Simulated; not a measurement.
# Forces in Ge, the end x = 1 of the diamond Si-Ge line (64 atoms) up the ladder of functionals, part 2 of 3

Aim: see how levels and forces of Ge, the end x = 1 of the diamond Si-Ge line (64 atoms) change from semilocal to hybrid functionals, and at what cost.

Kohn-Sham DFT, PBE, PAW (set soft_2), plane waves.

The cell: 64 Ge. The host structure and its lattice constant were typed by rule, without a check against the phase diagram. The Brillouin zone is sampled at Γ only, in a cell whose shortest periodic width is 12 Å.

So far. Step 2 (Plane-wave single point): The r.m.s. force component of 0.22 eV/Å and the pressure of 2.2 GPa set the scale for the differences below.

## Step 3: Functional HSE06

HSE06 mixes in a quarter of exact exchange at short range, which counters self-interaction, at a higher cost.

This step: Kohn-Sham DFT, HSE06, PAW (set soft_2), plane waves.

File input.yaml:

```yaml
crystal:
  lattice:
    - [11.52, 0.0, 0.0]
    - [0.0, 11.52, 0.0]
    - [0.0, 0.0, 11.52]
  atoms:
    [... the 64 atom lines of step 2 ...]
kpoints:
  mp_grid: { grid: [1, 1, 1] }
hamiltonian:
  xc: hse06
scf:
  occupations: { method: fermi_dirac, width: 0.025 }
output:
  forces: true
  stress: true
  populations: true
  dos:
    method: { smearing: { sigma: 0.08 } }
    de: 0.1
    projected: { site_lists: { Ge: [Ge] } }
  eigenvalues: true
```

Run with:

```console
$ dft run input.yaml --threads 4 --pin off --max-ram 8192MiB --backend cpu --events-out ev --progress --plain --runs-dir out
```

Log:

```text
Warning: output.stress: scf.convergence.dr2_threshold = 1e-7 eV (the SCF's general default) is looser than the 1.6e-9 eV advised for a printed stress (1e-10 eV for each atom of the cell: 64, of which 16 are counted). What an SCF threshold leaves in a stress goes as its square root, and in the free energy as the threshold itself, and one threshold admits the most on a small cell: [...]
Warning: output.stress: scf.exx.energy_threshold = 1e-6 eV is looser than the 1.6e-7 eV advised for a stress under a hybrid functional (1e-8 eV for each atom of the cell: 64, of which 16 are counted). Every SCF of the exchange loop can meet its threshold on dr2 while the loop round them stops early: [...]
exact exchange: scf.exx.singularity resolves to wigner_seitz, which cuts the screened interaction at the faces of the exchange supercell's Wigner-Seitz cell, so that each pair interacts once, at the shortest of its separations (the periodic images that this leaves out come, [...]
[...]
Crystal: 64 atoms, lattice volume = 1528.824 Å³
Basis set: ecut = 420 eV, 29855 PW (Γ), exchange–correlation on 160×160×160 points (8 copies of the dense FFT grid, shifted against one another)
Bands: 538, of which v1, the nominal top of the filled ones, is band 448 counted from 1 (447 counted from 0)
Symmetry: 1 space group operations
[...]
k-points: 1
[...]
SCF iter   1: F=—  HF=-274870.318029 eV  |F-HF|=—  |Δ(HF+E_count)|=         —  Δρ=1.99e-3  dr2=4.51e-2  ethr=1.77e-3  ⟨swp⟩=20.0  Hψ=2801  notcnv=8  reapply=1
[...]
SCF iter  12: F=—  HF=-274870.333418 eV  |F-HF|=—  |Δ(HF+E_count)|=   1.98e-9  Δρ=1.86e-7  dr2=1.90e-9  ethr=3.73e-12 (applied; sched 1.00e-12)  ⟨swp⟩=3.0  Hψ=999  notcnv=0
SCF iter  13: F=-274870.333418 eV  HF=-274870.333418 eV  |F-HF|=1.75e-10  |Δ(HF+E_count)|=   1.05e-9  Δρ=8.34e-8  dr2=4.12e-10  ethr=3.70e-12 (applied; sched 1.00e-12)  ⟨swp⟩=2.0  Hψ=991  notcnv=0
SCF 1 converged in 13 iterations: F = -274870.333418 eV  dr2 = 4.12e-10
[...]
the semilocal start has a gap of 0.013 eV: under exact exchange another state, often on complex orbitals, can lie lower than the one that it leads to. A single point with scf.lower_state_search: full and scf.eigensolver.gamma_real: false can look for it
[...]
Exchange kernel: α = 0.2500, screened, ω = 0.2079 Å⁻¹, Wigner–Seitz truncation, v(0) = 965.5691 eV·Å³, q-mesh 1×1×1, nearest image of the exchange supercell L = 11.52 Å, pair-density grid 54×54×54, without the augmentation charges, whose exchange is taken in its separable form (sized by the pseudopotential files, [...]
Frozen-core exchange: fock
iter 1 solved again at ethr=5.39e-5 eV; its pass at ethr=1.00e-1 eV (dr2=4.83e-1 eV) is discarded
SCF iter   1: F=—  HF=-274925.456011 eV  |F-HF|=—  |Δ(HF+E_count)|=         —  Δρ=1.31e-2  dr2=9.36e-1  ethr=5.39e-5  ⟨swp⟩=5.0  Hψ=3163  notcnv=0
eigensolver tolerance schedule calibrated: the retry pair's looser diagonalisation under-reported the residual by θ = 0.37 (0.11/decade); ethr = c·dr2/N_el runs at the constant in force after the calibration composes with the one it found (an armed cap, an earlier calibration), c = 7.7e-2
[...]
SCF iter   2: F=—  HF=-274924.893350 eV  |F-HF|=—  |Δ(HF+E_count)|=   5.63e-1  Δρ=5.44e-3  dr2=3.83e-1  ethr=5.39e-5  ⟨swp⟩=3.0  Hψ=1456  notcnv=0
[...]
SCF iter  10: F=—  HF=-274924.857302 eV  |F-HF|=—  |Δ(HF+E_count)|=   9.22e-8  Δρ=1.12e-6  dr2=1.03e-7  ethr=4.09e-11  ⟨swp⟩=7.0  Hψ=1308  notcnv=0  defer=12
SCF iter  11: F=-274924.857307 eV  HF=-274924.857302 eV  |F-HF|=4.68e-6  |Δ(HF+E_count)|=   1.11e-8  Δρ=8.44e-7  dr2=4.37e-8  ethr=8.82e-12  ⟨swp⟩=3.0  Hψ=1441  notcnv=0
SCF 2 converged in 11 iterations: F = -274924.857307 eV  dr2 = 4.37e-8
  Residual-converged pass: ⟨swp⟩=2.0  Hψ=587  notcnv=0  max |occ|·‖R‖ = 5.9e-6 eV (tolerance 6.7e-6 eV)  dr2=4.35e-8  dr2_onsite=1.92e-8  max |Δocc| = 4.1e-12
hybrid outer 1: dexx = +5.142e-1 eV, tail = 6.98e-1 eV
[...]
Frozen-core exchange: fock
SCF iter   1: F=—  HF=-274925.574389 eV  |F-HF|=—  |Δ(HF+E_count)|=         —  Δρ=2.65e-3  dr2=9.19e-2  ethr=3.90e-4  ⟨swp⟩=2.0  Hψ=1076  notcnv=0
[...]
SCF iter   5: F=-274925.715594 eV  HF=-274925.716566 eV  |F-HF|=9.72e-4  |Δ(HF+E_count)|=   1.54e-1  Δρ=5.29e-4  dr2=2.65e-3  ethr=3.32e-7  ⟨swp⟩=5.0  Hψ=1352  notcnv=0
SCF 3 stopped early in 5 iterations: F = -274925.715594 eV  dr2 = 2.65e-3
[...]
hybrid outer 2: dexx = +1.671e-1 eV, tail = 2.60e-1 eV, Δε = 2.08e-1 eV (about 2.50e-2 eV left of the loop's levels), ΔF = 1.49e-1 eV/Å (tail 1.97e-1)
[...]
Frozen-core exchange: fock
SCF iter   1: F=—  HF=-274925.711326 eV  |F-HF|=—  |Δ(HF+E_count)|=         —  Δρ=1.79e-4  dr2=5.94e-4  ethr=3.80e-6  ⟨swp⟩=4.0  Hψ=1144  notcnv=0
[...]
SCF iter  16: F=—  HF=-274925.715853 eV  |F-HF|=—  |Δ(HF+E_count)|=   3.38e-9  Δρ=1.79e-7  dr2=2.27e-9  ethr=2.58e-12 (applied; sched 1.16e-12)  ⟨swp⟩=4.0  Hψ=1113  notcnv=0  defer=32
SCF iter  17: F=-274925.715853 eV  HF=-274925.715853 eV  |F-HF|=4.66e-10  |Δ(HF+E_count)|=  2.91e-10  Δρ=1.08e-7  dr2=3.14e-10  ethr=4.46e-12 (applied; sched 1.00e-12)  ⟨swp⟩=2.0  Hψ=987  notcnv=0
SCF 4 converged in 17 iterations: F = -274925.715853 eV  dr2 = 3.14e-10
[...]
Frozen-core exchange: fock
SCF iter   1: F=—  HF=-274925.715853 eV  |F-HF|=—  |Δ(HF+E_count)|=         —  Δρ=8.45e-7  dr2=2.83e-8  ethr=2.89e-10  ⟨swp⟩=18.0  Hψ=1579  notcnv=0
[...]
SCF iter   4: F=-274925.715853 eV  HF=-274925.715853 eV  |F-HF|=4.07e-10  |Δ(HF+E_count)|=  2.91e-10  Δρ=1.45e-7  dr2=4.97e-10  ethr=4.46e-12 (applied; sched 1.00e-12)  ⟨swp⟩=2.0  Hψ=987  notcnv=0
SCF 5 converged in 4 iterations: F = -274925.715853 eV  dr2 = 4.97e-10
[...]
hybrid SCF converged: 4 outer / 37 inner (+13 warm-up), last move |dexx| = 8.87e-9 eV, tail = 1.39e-9 eV
Stability not checked: this state was not tested for a lower state beside it, because the functional holds exact exchange (a hybrid, or Hartree-Fock), whose exchange loop this test does not read (fock_operator; see scf.lower_state_search)
Free energy (F): -274925.715853 eV
Frozen-core exchange: fock
[...]
Internal energy: -274925.715165 eV  (E = F + TS)
E sigma→0 (E₀):  -274925.715509 eV
Entropy (-TS):   -0.000688 eV (-0.011 meV/atom)
Fermi energy:    7.800253 eV
[...]
Σ components = -274925.715853   (vs F -274925.715853, Δ=0.00e0)
--- Forces (eV/Å), atoms counted from 1 ---
  atom   1  Ge    -0.61396862     0.20806110    -0.07796625
  atom   2  Ge     0.48974273    -0.20177997     0.39041481
  atom   3  Ge    -0.46535927     0.32534344    -0.34991899
  atom   4  Ge     0.03461832    -0.12462337     0.51812770
[...]
atom  64  Ge    -0.01032776    -0.08524758    -0.01833619
  max |Σ_I F_I| component: 1.26e-4 eV/Å
--- Stress (GPa, compression-positive) ---
       -2.590729       0.084421      -0.088781
        0.084421      -2.587010       0.114023
       -0.088781       0.114023      -2.579727
  P = ⅓ Tr σ = -2.5858 GPa (-25.858 kbar)
--- Band table (eV) ---
[...]
--- Löwdin populations: 64 sites ---
  site symbol       q [e]
     0     Ge     13.9785
     1     Ge     13.9790
     2     Ge     13.9785
[...]
63     Ge     13.9813
  spilling = 0.001468 (of n_electrons = 896.000000)
```

The job ended after 10 min (4 threads of Intel Xeon Platinum 8488C (Sapphire Rapids), shared host; peak memory 6.2 GiB; 39 min of CPU time).

The program notes that the gap was narrow in the semilocal warm-up, the exchange threshold is loose for the stress and the SCF threshold is loose for the stress.

Forces differ from the reference by 88 meV/Å r.m.s., 40 % of their size; the pressure by -4.8 GPa. It took 10 min and 50 cycles; the reference's time can't be set against it, since the two runs asked for unlike analyses.

Read from the output:

```yaml
free_energy: -274925.7159 eV
free_energy_per_atom: -4295.7143 eV/atom
scf_cycles: 50
pressure: -2.586 GPa
r_m_s_force_component: 0.2619 eV/Å
longest_force: 0.9749 eV/Å
fermi_energy: 7.8 eV
spacing_of_highest_filled_and_lowest_empty_level: 0.3581 eV
spilling_of_the_projection: 0.001468
```

Length of the force by element:

| element | coordination | atoms | mean length of the force (eV/Å) | spread | least | most |
| --- | --- | --- | --- | --- | --- | --- |
| Ge | all | 64 | 0.407 | 0.200 | 0.0878 | 0.975 |

The mean of these charges, 0.021 e, is only the charge that the projection spills.

Löwdin charges by element (they lack the spilled electrons, 0.021 e an atom on average):

| element | coordination | atoms | mean charge (e) | spread | least | most |
| --- | --- | --- | --- | --- | --- | --- |
| Ge | all | 64 | 0.0206 | 0.0033 | 0.0139 | 0.0288 |

Density of states as counts of states in windows of 1 eV (from the Fermi level), total and the larger projections:

| from (eV) | to (eV) | total | Ge p | Ge s |
| --- | --- | --- | --- | --- |
| -18 | -14 | 0.0 | 0.0 | 0.0 |
| -14 | -13 | 2.0 | 0.0 | 2.0 |
| -13 | -12 | 12.4 | 3.0 | 9.3 |
| -12 | -11 | 31.6 | 8.0 | 23.5 |
| -11 | -10 | 0.0 | 0.0 | 0.0 |
| -10 | -9 | 36.0 | 12.3 | 23.6 |
| -9 | -8 | 8.0 | 5.0 | 2.9 |
| -8 | -7 | 22.9 | 10.6 | 12.2 |
| -7 | -6 | 1.1 | 0.5 | 0.6 |
| -6 | -5 | 12.0 | 5.1 | 6.8 |
| -5 | -4 | 46.0 | 44.6 | 1.1 |
| -4 | -3 | 14.0 | 13.8 | 0.1 |
| -3 | -2 | 24.0 | 23.9 | 0.0 |
| -2 | -1 | 40.0 | 39.8 | 0.0 |
| -1 | 0 | 6.0 | 5.9 | 0.0 |
| 0 | 1 | 10.1 | 3.0 | 6.8 |
| 1 | 2 | 23.9 | 15.8 | 6.2 |
| 2 | 3 | 27.4 | 18.9 | 7.0 |
| 3 | 4 | 14.6 | 8.5 | 3.7 |
| 4 | 5 | 40.1 | 28.2 | 7.1 |

The curve was stored every 0.100 eV, coarse against its broadening of 0.08 eV, so these counts are rough.

The stored curve holds about 256 of the 896 electrons; the rest, give or take the few that broadening carries across the Fermi level, lie in deeper levels below its range.

The levels nearest the highest filled one (over half full), pooled over k-points and spins:

| level less the highest filled one (eV) | occupation |
| --- | --- |
| -1.43 | 2 |
| -1.42 | 2 |
| -1.39 | 2 |
| -0.0698 | 2 |
| -0.0646 | 2 |
| 0 | 2.00 |
| 0.358 | 0.002 |
| 0.618 | 0 |
| 0.639 | 0 |
| 0.643 | 0 |
| 0.657 | 0 |
| 1.27 | 0 |

## Step 4: Functional r2SCAN (500 eV)

The meta-GGA r2SCAN uses the kinetic energy density as well as the density and its gradient. Besides, the cutoff goes from 420 to 500 eV.

This step: Kohn-Sham DFT, r2SCAN, PAW (set soft_2), plane waves.

input.yaml, as its differences from that of step 3:

```diff
@@ -10,3 +10,3 @@
 hamiltonian:
-  xc: hse06
+  xc: r2scan
 scf:
```

Log:

```text
[...]
Crystal: 64 atoms, lattice volume = 1528.824 Å³
Basis set: ecut = 500 eV, 38911 PW (Γ), exchange–correlation on 360×360×360 points (64 copies of the dense FFT grid, shifted against one another)
Bands: 538, of which v1, the nominal top of the filled ones, is band 448 counted from 1 (447 counted from 0)
Symmetry: 1 space group operations
[...]
k-points: 1
[...]
SCF iter   1: F=—  HF=-275376.372900 eV  |F-HF|=—  |Δ(HF+E_count)|=         —  Δρ=6.14e-3  dr2=2.71e-1  dr2_τ=1.30e-1  ethr=1.77e-3  ⟨swp⟩=6.0  Hψ=1653  notcnv=0  defer=60
[...]
SCF iter   8: F=—  HF=-275376.588207 eV  |F-HF|=—  |Δ(HF+E_count)|=   3.15e-7  Δρ=2.07e-6  dr2=2.00e-7  dr2_τ=1.55e-9  ethr=2.24e-10  ⟨swp⟩=3.0  Hψ=915  notcnv=0  defer=73
SCF iter   9: F=-275376.588207 eV  HF=-275376.588207 eV  |F-HF|=1.75e-8  |Δ(HF+E_count)|=   4.51e-8  Δρ=6.94e-7  dr2=2.46e-8  dr2_τ=1.24e-10  ethr=1.12e-11  ⟨swp⟩=12.0  Hψ=2070  notcnv=0
SCF 1 converged in 9 iterations: F = -275376.588207 eV  dr2 = 2.46e-8
[...]
SCF converged after 9 iterations
Free energy (F): -275376.588207 eV
[...]
Internal energy: -275376.500705 eV  (E = F + TS)
E sigma→0 (E₀):  -275376.544456 eV
Entropy (-TS):   -0.087502 eV (-1.367 meV/atom)
Fermi energy:    7.752584 eV
[...]
Σ components = -275376.588207   (vs F -275376.588207, Δ=0.00e0)
--- Forces (eV/Å), atoms counted from 1 ---
  atom   1  Ge    -0.46752641     0.11018259     0.01251183
  atom   2  Ge     0.34802792    -0.09682450     0.27120925
  atom   3  Ge    -0.32508342     0.20672898    -0.23982313
  atom   4  Ge    -0.05944652    -0.03999693     0.40034445
[...]
atom  64  Ge    -0.09237716    -0.01275178    -0.07533368
  max |Σ_I F_I| component: 1.97e-5 eV/Å
--- Stress (GPa, compression-positive) ---
       -1.038680       0.104677      -0.111149
        0.104677      -1.062830       0.139533
       -0.111149       0.139533      -1.063393
  P = ⅓ Tr σ = -1.0550 GPa (-10.550 kbar)
--- Band table (eV) ---
[...]
--- Löwdin populations: 64 sites ---
  site symbol       q [e]
     0     Ge     13.9788
     1     Ge     13.9780
     2     Ge     13.9789
[...]
63     Ge     13.9815
  spilling = 0.001461 (of n_electrons = 896.000000)
```

The job ended after 44 s (4 threads; peak memory 4.9 GiB).

Forces differ from the reference by 18 meV/Å r.m.s., 7.9 % of their size; the pressure by -3.2 GPa. It took 44 s and 9 cycles; the reference's time can't be set against it, since the two runs asked for unlike analyses.

## Step 5: Functional LDA

LDA has no gradient correction and tends to overbind.

This step: Kohn-Sham DFT, LDA, PAW (set soft_2), plane waves.

input.yaml, as its differences from that of step 4:

```diff
@@ -10,3 +10,3 @@
 hamiltonian:
-  xc: r2scan
+  xc: lda
 scf:
```

Log:

```text
[...]
Crystal: 64 atoms, lattice volume = 1528.824 Å³
Basis set: ecut = 420 eV, 29855 PW (Γ)
Bands: 538, of which v1, the nominal top of the filled ones, is band 448 counted from 1 (447 counted from 0)
Symmetry: 1 space group operations
[...]
k-points: 1
[...]
SCF iter   1: F=—  HF=-269796.191892 eV  |F-HF|=—  |Δ(HF+E_count)|=         —  Δρ=7.04e-3  dr2=3.04e-1  ethr=1.77e-3  ⟨swp⟩=6.0  Hψ=1657  notcnv=0  defer=59
[...]
SCF iter   9: F=—  HF=-269796.085013 eV  |F-HF|=—  |Δ(HF+E_count)|=   2.78e-7  Δρ=2.48e-6  dr2=2.61e-7  ethr=1.86e-10  ⟨swp⟩=2.0  Hψ=572  notcnv=0  defer=73
SCF iter  10: F=-269796.085013 eV  HF=-269796.085013 eV  |F-HF|=4.12e-8  |Δ(HF+E_count)|=   2.57e-8  Δρ=1.28e-6  dr2=4.45e-8  ethr=1.12e-11  ⟨swp⟩=11.0  Hψ=2034  notcnv=0
SCF 1 converged in 10 iterations: F = -269796.085013 eV  dr2 = 4.45e-8
[...]
SCF converged after 10 iterations
Free energy (F): -269796.085013 eV
[...]
Internal energy: -269795.942533 eV  (E = F + TS)
E sigma→0 (E₀):  -269796.013773 eV
Entropy (-TS):   -0.142480 eV (-2.226 meV/atom)
Fermi energy:    7.476666 eV
[...]
Σ components = -269796.085013   (vs F -269796.085013, Δ=0.00e0)
--- Forces (eV/Å), atoms counted from 1 ---
  atom   1  Ge    -0.44572973     0.14479702    -0.02828053
  atom   2  Ge     0.33302828    -0.13537674     0.27717001
  atom   3  Ge    -0.31788772     0.21245482    -0.23863937
  atom   4  Ge    -0.00294575    -0.08101263     0.36696722
[...]
atom  64  Ge    -0.04483978    -0.05269821    -0.01067505
  max |Σ_I F_I| component: 3.68e-5 eV/Å
--- Stress (GPa, compression-positive) ---
       -1.780210       0.209316      -0.226776
        0.209316      -1.774361       0.283476
       -0.226776       0.283476      -1.769088
  P = ⅓ Tr σ = -1.7746 GPa (-17.746 kbar)
--- Band table (eV) ---
[...]
--- Löwdin populations: 64 sites ---
  site symbol       q [e]
     0     Ge     13.9835
     1     Ge     13.9794
     2     Ge     13.9825
[...]
63     Ge     13.9830
  spilling = 0.001287 (of n_electrons = 896.000000)
```

The job ended after 18 s (4 threads; peak memory 2.3 GiB; 68 s of CPU time).

Forces differ from the reference by 57 meV/Å r.m.s., 25 % of their size; the pressure by -4.0 GPa.

## Step 6: Functional PBEsol

PBEsol restores the gradient expansion of exchange for slowly varying densities and usually gives shorter bonds in solids than PBE.

This step: Kohn-Sham DFT, PBEsol, PAW (set soft_2), plane waves.

input.yaml, as its differences from that of step 5:

```diff
@@ -10,3 +10,3 @@
 hamiltonian:
-  xc: lda
+  xc: pbesol
 scf:
```

Log:

```text
[...]
Crystal: 64 atoms, lattice volume = 1528.824 Å³
Basis set: ecut = 420 eV, 29855 PW (Γ), exchange–correlation on 160×160×160 points (8 copies of the dense FFT grid, shifted against one another)
Bands: 538, of which v1, the nominal top of the filled ones, is band 448 counted from 1 (447 counted from 0)
Symmetry: 1 space group operations
[...]
k-points: 1
[...]
SCF iter   1: F=—  HF=-272214.511082 eV  |F-HF|=—  |Δ(HF+E_count)|=         —  Δρ=3.85e-3  dr2=1.22e-1  ethr=1.77e-3  ⟨swp⟩=6.0  Hψ=1659  notcnv=0  defer=57
[...]
SCF iter  10: F=—  HF=-272214.470783 eV  |F-HF|=—  |Δ(HF+E_count)|=   1.90e-8  Δρ=2.02e-6  dr2=2.25e-7  ethr=5.68e-11  ⟨swp⟩=2.0  Hψ=538  notcnv=0  defer=73
SCF iter  11: F=-272214.470783 eV  HF=-272214.470783 eV  |F-HF|=8.42e-8  |Δ(HF+E_count)|=   1.54e-8  Δρ=1.28e-6  dr2=9.04e-8  ethr=1.12e-11  ⟨swp⟩=10.0  Hψ=2028  notcnv=0
SCF 1 converged in 11 iterations: F = -272214.470783 eV  dr2 = 9.04e-8
[...]
SCF converged after 11 iterations
Free energy (F): -272214.470783 eV
[...]
Internal energy: -272214.291268 eV  (E = F + TS)
E sigma→0 (E₀):  -272214.381026 eV
Entropy (-TS):   -0.179515 eV (-2.805 meV/atom)
Fermi energy:    7.723587 eV
[...]
Σ components = -272214.470783   (vs F -272214.470783, Δ=0.00e0)
--- Forces (eV/Å), atoms counted from 1 ---
  atom   1  Ge    -0.44627333     0.12831072    -0.01135362
  atom   2  Ge     0.32868207    -0.12329911     0.27044510
  atom   3  Ge    -0.30618969     0.19788279    -0.23451910
  atom   4  Ge    -0.02990396    -0.06164800     0.36825153
[...]
atom  64  Ge    -0.07386351    -0.03381161    -0.02448196
  max |Σ_I F_I| component: 3.29e-6 eV/Å
--- Stress (GPa, compression-positive) ---
       -0.136966       0.219511      -0.237753
        0.219511      -0.135168       0.294571
       -0.237753       0.294571      -0.123933
  P = ⅓ Tr σ = -0.1320 GPa (-1.320 kbar)
--- Band table (eV) ---
[...]
--- Löwdin populations: 64 sites ---
  site symbol       q [e]
     0     Ge     13.9829
     1     Ge     13.9792
     2     Ge     13.9822
[...]
63     Ge     13.9838
  spilling = 0.001284 (of n_electrons = 896.000000)
```

The job ended after 22 s (4 threads; peak memory 2.4 GiB).

Forces differ from the reference by 34 meV/Å r.m.s., 15 % of their size; the pressure by -2.3 GPa.

## Step 7: A run with a doubtful setting

The input is spoilt on purpose; the run shows how that looks.

This step: Kohn-Sham DFT, PBE, PAW (set soft_2), localised support functions (tight).

input.yaml, the sections that differ from step 6:

```yaml
hamiltonian:
  xc: pbe
scf:
  occupations: { method: fermi_dirac, width: 0.025 }
  eigensolver: { kind: { support_functions: { accuracy: tight } } }
  max_iter: 100
output:
  forces: true
# crystal, kpoints: as in step 6
```

Log:

```text
Error: YAML parse error: error: line 77 column 47: unknown variant `tight`, expected one of low, medium, high
  --> <input>:77:47
   |
75 | scf:
76 |   occupations: { method: fermi_dirac, width: 0.025 }
77 |   eigensolver: { kind: { support_functions: { accuracy: tight } } }
   |                                               ^ unknown variant `tight`, expected one of low, medium, high
78 |   max_iter: 100
79 | output:
   |
```

The job ended after 0.02 s (4 threads; peak memory 0.035 GiB).

The run ended with an error.

The program's message: “Error: YAML parse error: error: line 77 column 47: unknown variant `tight`, expected one of low, medium, high”

The fault in the input: an unknown accuracy word (support_functions.accuracy = "tight"). The fix is to type low, medium or high.

(Continued in part 3 of 3.)

[Logs are printed without paths, hosts, clocks, repeated set-up lines and the standing remarks that a program may print on its own settings, such as how far it seeks lower states.]

[Hosts, paths, dates, database ids (printed as entryN), source tags and the programs' standing remarks are cut or masked in the printed files.]
